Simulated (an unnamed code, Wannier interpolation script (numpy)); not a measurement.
**2H MoS2 monolayer: spin Hall conductivity from Wannier functions**

Wanted: a Wannier model of 2H MoS2 monolayer with spin–orbit coupling and its spin Hall conductivity.

Main program and level: unnamed code; PBE, plane waves, spinors with spin–orbit coupling; Wannier interpolation.

### Step 1. Set-up

The cell holds 3 atoms: 1 Mo and 2 S. Cell: a = 3.300 Å, b = 3.300 Å, c = 16.350 Å, α = 90.0°, β = 90.0°, γ = 120.0°. own sheet built from covalent radii, 13 A of vacuum; start for a relaxation. Vacuum lies along c.

 

### Step 2. Coarse relaxation

The built sheet is only a guess, so atoms and in-plane cell are relaxed first, cheaply: no spin–orbit coupling and a coarse mesh. The height of the cell is held.

File input.yaml:

```yaml
crystal:
  lattice:
    - [3.29966, 0.0, 0.0]
    - [-1.64983, 2.857589, 0.0]
    - [0.0, 0.0, 16.35]
  atoms:
    - { symbol: Mo, position: [0.0, 0.0, 0.5] }
    - { symbol: S, position: [0.33333333, 0.66666667, 0.60258482] }
    - { symbol: S, position: [0.33333333, 0.66666667, 0.39741518] }
kpoints:
  mp_grid: { grid: [6, 6, 1] }
scf:
  occupations: { method: fermi_dirac, width: 0.05 }
  max_iter: 100
hamiltonian:
  xc: pbe
relax:
  adjacent_minimum: "off"
  f_tol: 0.05
  max_steps: 40
  cell: { fix: [c, alpha, beta] }
```

Launch:

```bash
$ dft run input.yaml --threads 4 --pin off --max-ram 10240MiB --backend cpu --events-out ev --progress --plain --runs-dir out
```

Numbers of over 12 decimals in the logs are rounded to 6 here.

What it wrote:

```text
Engine: dft, x86_64-unknown-linux-gnu
Pseudopotentials: kind: paw
Pseudopotential: Mo, paw, valence charge 14, recommended cutoff 420 eV (normal), Mo.paw
Pseudopotential: S, paw, valence charge 6, recommended cutoff 420 eV (normal), S.paw
Functional definition: PBE
  parameter kappa = 0.804
  parameter beta = 0.066725
  exchange = pbe_x(kappa = kappa, mu = beta*pi^2/3)
[...]
F+E_penalty+E_count = -6762.81470963 eV   max|allowed force component| = 1.604e-3 eV/Å   (the final SCF, on the basis selected at the relaxed cell)
  cell:  # Å, volume = 143.6073 Å³
    - [3.184667, 0, 0]
    - [-1.592334, 2.758003, 0]
    - [0, 0, 16.35]
  atoms:
    - { symbol: Mo, position: [3.7007434429898756e-17, 3.289549685743081e-17, 0.5] }
    - { symbol: S, position: [0.333333, 0.666667, 0.595596] }
    - { symbol: S, position: [0.333333, 0.666667, 0.404404] }
[key lines of the parts left out:]
SCF converged after 6 iterations
Free energy (F): -6762.814710 eV
Fermi energy:    0.928737 eV
P = ⅓ Tr σ = -0.0069 GPa (-0.069 kbar)
```

Run time: 1.9 s. Hardware: 4 threads of Intel Xeon 6975P-C (Granite Rapids), shared host; peak memory 0.46 GiB.

The steps of the relaxation:

| step | energy less that of the first step (eV) | largest force component (eV/Å) | pressure (GPa) | volume (Å³) |
| --- | --- | --- | --- | --- |
| 1 | 0.0000 | 2.2142 | -6.04 | 154.17 |
| 2 | -0.3608 | 1.2594 | 1.16 | 148.74 |
| 3 | -0.4609 | 0.2382 | -0.16 | 142.28 |
| 4 | -0.4658 | 0.0225 | -0.06 | 143.67 |
| 5 | -0.4658 | 0.0017 | -0.01 | 143.61 |
| 6* | -0.4655 | 0.0016 | -0.01 | 143.61 |

Relaxation steps marked * repeat the geometry before them on a plane-wave basis chosen anew for their cell, so energy and pressure can jump there.

Forces are held to the 12 operations that the run works with; a distortion that breaks them can't arise in this run.

| cell as run | before | after | change |
| --- | --- | --- | --- |
| a (Å) | 3.300 | 3.185 | -3.5 % |
| b (Å) | 3.300 | 3.185 | -3.5 % |

The atoms that moved most (Å, along periodic axes as changes of fractional coordinates times the final cell, across vacuum about the mean position):

| atom | dx | dy | dz | length |
| --- | --- | --- | --- | --- |
| S2 | 0.000 | 0.000 | -0.114 | 0.114 |
| S3 | 0.000 | 0.000 | 0.114 | 0.114 |

Final coordinates:

```xyz
3
Lattice="3.1847 0.0000 0.0000 -1.5923 2.7580 0.0000 0.0000 0.0000 16.3500" Properties=species:S:1:pos:R:3
Mo    0.0000    0.0000    8.1750
S     0.0000    1.8387    9.7380
S     0.0000    1.8387    6.6120
```

### Step 3. Relaxation

A finer mesh and a tighter force limit carry the relaxation on; a new start also renews the basis for the changed cell.

File input.yaml:

```yaml
crystal:
  lattice:
    - [3.1846670437, 0.0, 0.0]
    - [-1.5923335219, 2.7580025625, 0.0]
    - [0.0, 0.0, 16.35]
  atoms:
    - { symbol: Mo, position: [0.0, 0.0, 0.5] }
    - { symbol: S, position: [0.3333333333, 0.6666666667, 0.5955961823] }
    - { symbol: S, position: [0.3333333333, 0.6666666667, 0.4044038177] }
kpoints:
  mp_grid: { grid: [9, 9, 1] }
scf:
  occupations: { method: fermi_dirac, width: 0.05 }
  max_iter: 100
hamiltonian:
  xc: pbe
relax:
  adjacent_minimum: "off"
  f_tol: 0.01
  max_steps: 60
  cell: { fix: [c, alpha, beta] }
```

What it wrote:

```text
[...]
Crystal: 3 atoms, lattice volume = 143.607 Å³
Basis set: ecut = 420 eV, 2827 PW (Γ), exchange–correlation on 48×48×240 points (8 copies of the dense FFT grid, shifted against one another)
Bands: 17, of which v1, the nominal top of the filled ones, is band 13 counted from 1 (12 counted from 0)
Symmetry: 12 space group operations
[...]
k-points: 12 of 81 (time reversal used)
[...]
P = ⅓ Tr σ = -0.0111 GPa (-0.111 kbar)
--- Relaxed structure (1 steps of the walk, 1 accepted, 1 SCFs on fresh bases) ---
[...]
cell:  # Å, volume = 143.6073 Å³
    - [3.184667, 2.8867543023858855e-11, 0.0]
    - [-1.592334, 2.758003, 0.0]
    - [0.0, 0.0, 16.35]
  atoms:
    - { symbol: Mo, position: [0.0, -2.878355989888597e-17, 0.5] }
    - { symbol: S, position: [0.333333, 0.666667, 0.5955961823] }
    - { symbol: S, position: [0.333333, 0.666667, 0.404404] }
[key lines of the parts left out:]
SCF converged after 6 iterations
Free energy (F): -6762.815948 eV
Fermi energy:    0.934933 eV
```

Elapsed: 0.88 s, on 4 threads; peak memory 0.46 GiB.

Little changed from the start: no atom moved by 0.005 Å and no cell edge by 0.1 %.

The relaxations use PAW potentials, the runs below norm-conserving ones.

### Step 4. The state with spin–orbit coupling

Without spin–orbit coupling the spin Hall conductivity of a non-magnetic crystal vanishes, so the run uses two-component states. It also sets the energy scale for the windows of the Wannier step. A path through the zone is solved too, as a test for the model.

File input.yaml:

```yaml
crystal:
  lattice:
    - [3.1846670437, 0.0, 0.0]
    - [-1.5923335219, 2.7580025625, 0.0]
    - [0.0, 0.0, 16.35]
  atoms:
    - { symbol: Mo, position: [0.0, 0.0, 0.5] }
    - { symbol: S, position: [0.3333333333, 0.6666666667, 0.5955961823] }
    - { symbol: S, position: [0.3333333333, 0.6666666667, 0.4044038177] }
kpoints:
  mp_grid: { grid: [8, 8, 1] }
  band_path:
    path:
      - [0.0, 0.0, 0.0]
      - [0.5, 0.0, 0.0]
      - [0.3333333333, 0.3333333333, 0.0]
      - [0.0, 0.0, 0.0]
    npoints: 15
scf:
  occupations: { method: fermi_dirac, width: 0.05 }
  n_extra_bands: 12
  max_iter: 120
hamiltonian:
  xc: pbe
  pseudopotentials: { kind: nc_fr }
magnetization:
  noncollinear: true
  spin_orbit: true
basis:
  ecutwfc: 870.0
output:
  write_bands: true
  eigenvalues: true
checkpoint:
  write: ck
```

What it wrote:

```text
Warning: basis.ecutwfc = 870 eV is below the records' recommended 1088.45545 eV, and the density's cutoff is lower with it unless basis.ecutrho_ratio is high enough to keep the records' density cutoff: compare with a run at a higher cutoff
[...]
non-collinear run that drives no moment, with spin-orbit: no starting moment large enough to seed its density (crystal.atoms[].spin), no starting occupations that ask for one, no magnetisation constraint and no magnetic field, so the semilocal B_xc is pinned to zero
Crystal: 3 atoms, lattice volume = 143.607 Å³
Basis set: ecut = 870 eV, 8425 PW (Γ)
Bands: 38, of which v1, the nominal top of the filled ones, is band 26 counted from 1 (25 counted from 0)
Symmetry: 12 space group operations + 12 with time reversal
[...]
k-points: 10 of 64 (time reversal used)
Projection manifold: j_resolved (fully-relativistic pseudo-atomic orbitals)
[...]
SCF iter   1: F=—  HF=-2516.984555 eV  |F-HF|=—  |Δ(HF+E_count)|=         —  Δρ=5.58e-2  dr2=6.74e0  dr2_m=0.00e0 (ungated)  ethr=3.10e-3  |M|=0.00e0 ∫|m|=0.00e0 μB  |m|>n=0.0e0 m-floor=0.0e0 τ_xc=0.0e0  β_m=0.30  ⟨swp⟩=16.1  Hψ=3252  notcnv=0  defer=3
[...]
SCF iter   9: F=-2515.504145 eV  HF=-2515.504145 eV  |F-HF|=6.24e-10  |Δ(HF+E_count)|=   6.76e-8  Δρ=1.87e-6  dr2=2.58e-9  dr2_m=0.00e0 (ungated)  ethr=3.85e-10  |M|=0.00e0 ∫|m|=0.00e0 μB  |m|>n=0.0e0 m-floor=0.0e0 τ_xc=0.0e0  ⟨swp⟩=15.8  Hψ=2220  notcnv=0
SCF 1 converged in 9 iterations: F = -2515.504145 eV  dr2 = 2.58e-9
NSCF: frozen V_eff on 46 k-points
SCF converged after 9 iterations
Magnetization: |M| = 0.0000 μB,  M = (+0.0000, +0.0000, +0.0000) μB
Absolute magnetization: 0.0000 μB (∫|m|)
  site 0: m = (+0.0000, +0.0000, +0.0000) μB, |m| = 0.0000 μB  (R = 1.00 Å)
  site 1: m = (+0.0000, +0.0000, +0.0000) μB, |m| = 0.0000 μB  (R = 1.00 Å)
  site 2: m = (+0.0000, +0.0000, +0.0000) μB, |m| = 0.0000 μB  (R = 1.00 Å)
Free energy (F): -2515.504145 eV
[...]
Internal energy: -2515.504145 eV  (E = F + TS)
E sigma→0 (E₀):  -2515.504145 eV
Fermi energy:    1.025928 eV
[...]
--- Band table (eV; the first three rows and the last of 10) ---
  k-point 0: bands = [... 22 lower, -1.3270, -1.3270, 0.1393, 0.1393, 2.8481, 2.8481, 2.9273, 2.9273, ... 8 higher]
  k-point 1: bands = [... 22 lower, -0.9350, -0.9350, -0.0001, -0.0001, 2.6146, 2.6146, 2.6985, 2.6985, ... 8 higher]
  k-point 2: bands = [... 22 lower, -1.1814, -1.1814, -0.5777, -0.5777, 2.2993, 2.2993, 2.4919, 2.4919, ... 8 higher]
  k-point 9: bands = [... 22 lower, -1.8890, -1.8797, -0.0761, 0.0563, 1.9642, 1.9817, 3.2771, 3.2900, ... 8 higher]
```

Wall time 16 s (4 threads); peak memory 1.4 GiB; 63 s of CPU time.

Numbers from this step:

- Fermi energy: 1.026 eV
- gap, the smaller of mesh and path: 1.599 eV

The run, held to time reversal, converged; its Fermi energy lies at 1.03 eV on this program's zero.

The cutoff lies under the one recommended for these potentials, to save time; total energies need not be converged at it.

### Step 5. Topological invariants

The run restarts from the converged density, follows the filled states over planes of the zone, and reads parities where the symmetry of the state allows it.

input.yaml, the sections that differ from step 4:

```yaml
kpoints:
  mp_grid: { grid: [8, 8, 1] }
checkpoint:
  read: ck
output:
  topological_invariants: true
# crystal, scf, hamiltonian, magnetization, basis: as in step 4
```

What it wrote:

```text
[...]
Crystal: 3 atoms, lattice volume = 143.607 Å³
Basis set: ecut = 870 eV, 8425 PW (Γ)
Bands: 38, of which v1, the nominal top of the filled ones, is band 26 counted from 1 (25 counted from 0)
[... 1 set-up line left out ...]
[...]
k-points: 10 of 64 (time reversal used)
[...]
--- Topological invariants of the lowest 26 bands, as many as the electrons (of this functional, at the state reached) ---
  two sampled axes: the sheet's index is ν = 0
  bands 26 and 27 are separated throughout the plane, as estimated from the states at the SCF's k-points
  smallest direct gap kept (no minimum is searched for): 1.5997 eV, known to 1.3e-3 eV, at k = (0.3346, 0.3346, 0.0000) in reciprocal vectors
  plane       ν
  k3 = 0      0
[key lines of the parts left out:]
Converged-ψ floor refinement (derivative, response, wavefunction or occupation consumer): ⟨swp⟩=10.8  Hψ=3898  notcnv=0
SCF converged after 3 iterations
Magnetization: |M| = 0.0000 μB,  M = (+0.0000, +0.0000, +0.0000) μB
Free energy (F): -2515.504145 eV
Fermi energy:    1.025915 eV
```

Elapsed: 14 s, on 4 threads; peak memory 1.3 GiB.

Planes of the zone:

| normal | place | result |
| --- | --- | --- |
| b3 | centre | ν = 0 |

The Z₂ index is 0: no edge states are protected by time reversal.

### Step 6. Wannier functions

The dense sums are done on a tight-binding model made from this coarse mesh. The frozen window covers the Fermi energy, where the model has to be best; the outer window reaches high to give the trial orbitals states to project on.

Trial orbitals: Mo 5s, Mo 4d, S 3s and S 3p (28 spinor functions). The windows are counted from 0.99 eV, midway between the highest filled and the lowest empty state of the run before: outer to 11.9 eV above it, frozen to 3.8 eV.

input.yaml, as its differences from that of step 5:

```diff
@@ -25,3 +25,12 @@
   read: ck
+  post_process_only: true
 output:
-  topological_invariants: true
+  wannier:
+    kmesh: [5, 5, 1]
+    projections:
+      - { species: Mo, l: s, shell: 5 }
+      - { species: Mo, l: d, shell: 4 }
+      - { species: S, l: s, shell: 3 }
+      - { species: S, l: p, shell: 3 }
+    seedname: w
+    disentanglement: { window: [-14.09, 12.85], frozen_window: [-14.09, 4.79] }
```

What it wrote:

```text
[...]
Crystal: 3 atoms, lattice volume = 143.607 Å³
Basis set: ecut = 870 eV, 8425 PW (Γ)
Bands: 38, of which v1, the nominal top of the filled ones, is band 26 counted from 1 (25 counted from 0)
[... 1 set-up line left out ...]
[...]
k-points: 10 of 64 (time reversal used)
Projection manifold: j_resolved (fully-relativistic pseudo-atomic orbitals)
[...]
SCF 1: post-processed at a frozen density
[...]
WARN: eigensolver did not converge in 8 slots of this pass, the one above among them; of largest residual over every band (k=2): 4 band(s) unlocked (lowest unlocked band 34, counted from 0; max residual 1.77e-1 eV among the unlocked bands, 1.77e-1 eV over every band); of lowest unlocked band (k=0): band 34
the Wannier pass solved 8 of the 25 points of its mesh, and has the states at the others by symmetry: states obtained by the crystal's operations at points that were solved too leave a residual of 3.04e-13 eV (read by the count's bands and the next), within 1.11e-5 eV
[...]
post-processed at a frozen density (a non-self-consistent diagonalisation pass)
Frozen density: held to its close (this run's Kohn–Sham map moves it by 0.991 times the closing residual that it is held to, a close tighter than 2.5e-8 e/Å³ being held as that figure; up to 4 times is held)
Magnetization: |M| = 0.0000 μB,  M = (+0.0000, +0.0000, +0.0000) μB
Absolute magnetization: 0.0000 μB (∫|m|)
  site 0: m = (+0.0000, +0.0000, +0.0000) μB, |m| = 0.0000 μB  (R = 1.00 Å)
  site 1: m = (+0.0000, +0.0000, +0.0000) μB, |m| = 0.0000 μB  (R = 1.00 Å)
  site 2: m = (+0.0000, +0.0000, +0.0000) μB, |m| = 0.0000 μB  (R = 1.00 Å)
Free energy (F): -2515.504145 eV
[...]
Internal energy: -2515.504145 eV  (E = F + TS)
E sigma→0 (E₀):  -2515.504145 eV
Fermi energy:    1.025928 eV
[...]
--- Band table (eV; the first three rows and the last of 10) ---
  k-point 0: bands = [... 22 lower, -1.3270, -1.3270, 0.1393, 0.1393, 2.8481, 2.8481, 2.9273, 2.9273, ... 8 higher]
  k-point 1: bands = [... 22 lower, -0.9350, -0.9350, -0.0001, -0.0001, 2.6146, 2.6146, 2.6985, 2.6985, ... 8 higher]
  k-point 2: bands = [... 22 lower, -1.1814, -1.1814, -0.5777, -0.5777, 2.2993, 2.2993, 2.4919, 2.4919, ... 8 higher]
  k-point 9: bands = [... 22 lower, -1.8890, -1.8797, -0.0761, 0.0563, 1.9642, 1.9817, 3.2771, 3.2900, ... 8 higher]
```

The job ended after 17 s (4 threads; peak memory 1.2 GiB; 66 s of CPU time).

The run warns that some states missed the solver's threshold; the test on the path below shows whether that reached the model.

The run wrote the overlaps, projections and energies for the next step.

### Step 7. Sums over the zone

Now the model is summed over the zone. Several meshes show the convergence; the finer ones use the symmetry of the state to skip equivalent points.

A script picks the subspace from the projections, lowers the spread by a short descent, and takes spin and orbital operators from the orthonormalised projections. Pairs of states closer than 0.02 eV are damped in the spin and orbital sums (the key broadening serves the optics alone). Meshes are rounded to multiples of the Wannier mesh, and the results are averaged over the point group, which imposes its zeros and equalities. The tops of the windows are set anew from the energies on the Wannier mesh. The cell holds 16.4 Å along the normal, vacuum included. Logs give S/cm of that cell; tables and results give the sheet's conductance, and components with a current or field along the normal have no meaning.

File berry.in:

```
seed = w
model = projections
fermi_energy = 0.99277
temperature = 100
threads = 4
meshes = 60 60 1  125 125 1  190 190 1
reduce_mesh = true
outer_window = -14.09 12.55
frozen_window = -14.09 4.79
subspace_iterations = 15
spread_steps = 150
start = atomic
broadening = 0.05
plane = -0.5 -0.5 -0.0  1 0 0  0 1 0
plane_points = 61
bands_file = bands.tsv
path = 0 0 0  0.5 -0 0  0.33333333 0.33333333 0  0 0 0
check_window = 2.3
```

Launch:

```bash
$ python berry.py berry.in
```

What it wrote:

```text
Wannier interpolation of Berry-phase quantities

 bands 58, functions 28, k-points 25 (5 5 1), neighbours 8
 states in the outer window: 44 to 49; frozen: 26 to 26
 subspace: Omega_I = 33.3946 A^2 after 15 iterations; least singular value of the projections 9.49e-02; spread descent 150 steps; share on the trial orbitals 0.9587
 total spread 48.3211 A^2
   n      centre (A)                     spread (A^2)
   1    0.0000    0.0198    8.1750     4.5126
   2   -0.0009    0.0199    8.1750     4.5127
   3    0.0000    0.0212    8.1750     3.5368
   4   -0.0001    0.0212    8.1750     3.5368
   5    0.0000    0.0004    8.1750     1.4822
   6    0.0000    0.0004    8.1750     1.4822
[...]
sums are averaged over 24 operations of the point group (12 with time reversal)

 bands on the path within 2.3 eV of the Fermi level: miss against the run's own, r.m.s. 76.3 meV, largest 614 meV (771 levels)
 model ready after 2 s

 anomalous Hall conductivity at the Fermi level (S/cm)
   mesh            T = 0: yz          zx          xy    |  T: yz          zx          xy       seconds   points summed
   60   60    1          0.0         0.0         0.0  |         0.0         0.0         0.0       1.0      3600
  125  125    1          0.0         0.0         0.0  |         0.0         0.0         0.0       0.5      1625
  190  190    1          0.0         0.0         0.0  |         0.0         0.0         0.0       0.9      3500
 mesh 60 60 1: spin Hall z:xy x:yz y:zx       4.9       1.0       1.5; orbital     573.3     117.8     385.6; Nernst   0.000   0.000   0.000
 mesh 125 125 1: spin Hall z:xy x:yz y:zx     -58.8       1.0       1.2; orbital     599.5     116.7     378.4; Nernst   0.000   0.000   0.000
 mesh 190 190 1: spin Hall z:xy x:yz y:zx     -58.9       1.0       1.2; orbital     599.5     116.7     378.4; Nernst   0.000   0.000   0.000
 largest part removed by the averaging on the shifted mesh 60 60 1 (noise of model and mesh): ahc 0, shc 0, ohc 3

 at the Fermi level, T = 100 K: states below 18.000, density of states 0.000 /eV a cell
[...]
plasma energies xx yy zz (eV):    0.000    0.000    0.000
[...]
spin Hall conductivity ((hbar/e) S/cm); rows current, columns field
   x         0.0        0.0        0.0
             0.0        0.0        1.0
             0.0       -1.2        0.0
   y         0.0        0.0       -1.0
             0.0        0.0        0.0
             1.2        0.0        0.0
   z         0.0      -58.9        0.0
            58.9        0.0        0.0
             0.0        0.0        0.0
 orbital (atom-centred) Hall conductivity ((hbar/e) S/cm); rows current, columns field
   x         0.0        0.0        0.0
             0.0        0.0      116.7
             0.0     -378.4        0.0
   y         0.0        0.0     -116.7
             0.0        0.0        0.0
           378.4        0.0        0.0
   z         0.0      599.5        0.0
          -599.5        0.0        0.0
             0.0        0.0        0.0
[...]
curvature map on 61 x 61 points: largest |Omega| x y z (A^2)        0.0        0.0       73.4

 done after 6 s
```

Wall time 5.9 s (4 threads); peak memory 0.13 GiB.

The model misses the run's bands near the Fermi energy by more than 50 meV r.m.s. or 400 meV, so its sums are not taken as properties.

This step gave:

| Property | Result |
| --- | --- |
| least singular value of the projections | 0.09493 |
| miss along the path near the Fermi energy, r.m.s. | 0.07631 eV |
| miss along the path near the Fermi energy, largest | 0.6135 eV |

### Step 8. Outcome

```
Hall conductivities : none obtained
```

In words: No Hall value is taken from this chain: the model missed its limits, as told above.

[Logs and program files are shortened in this print: banners, set-up blocks, solver, clock and traceback lines can be left out without a mark of their own.]

[Logs are printed without paths, hosts, clocks, repeated set-up lines and the standing remarks that a program may print on its own settings, such as how far it seeks lower states.]

[Hosts, paths, dates, database ids (printed as entryN), source tags and the programs' standing remarks are cut or masked in the printed files.]

[Where a cell is said to come from a database of computed structures, the database is the Materials Project.]

[Lattice constants of own cells that a recipe calls measured were typed without a cited source.]
